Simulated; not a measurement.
How much does Cd in Mo(100), 2x2 scatter?. The cell holds 72 atoms: 71 Mo and 1 Cd. Its edges and angles: a = 6.294 Å, b = 6.294 Å, c = 28.323 Å, α = 90.0°, β = 90.0°, γ = 90.0°. It derives from Mo. Regions: lead, 40 atoms (40 Mo); scattering region, 32 atoms (31 Mo and 1 Cd). The structure is stacked along c, and the current runs across the ab planes. The calculation used plane-wave DFT, PBE, PAW files; ballistic transport by layer matching (Landauer), zero bias; PAW set soft_1 (and 1 further level or step), with cutoff 420 eV, 4×4×1 k-mesh, Fermi-Dirac occupations, smearing width 0.1 eV, face Mo(100), defect Cd, site substitutional, lateral cell 2x2, PAW set soft 1 in one of its runs. The share of channels that pass, rigid is 0.667, the area resistance, rigid is 0.383 fΩ m² and the resistivity per at.% from the area resistance, times 3/4, rigid is 7.30 µΩ cm. It took 1 run, 5.4 min in all on 4 threads of Intel Xeon Platinum 8488C (Sapphire Rapids), shared host (the runs of this entry). The plane of defects adds 0.38 fΩ m². Scaled to one atomic per cent that is 9.7 µΩ cm as it stands and 7.3 with the factor 3/4 for isotropic scattering on a spherical Fermi surface; with the reflection in place of the resistance taken as linear in the density it would be 4.9. These are rough estimates of the dilute value, not bounds. One Cd in each 2x2 cell reflects 33 % of the lead's channels.

[Hosts, paths, dates, database ids (printed as entryN), source tags and the programs' standing remarks are cut or masked in the printed files.]
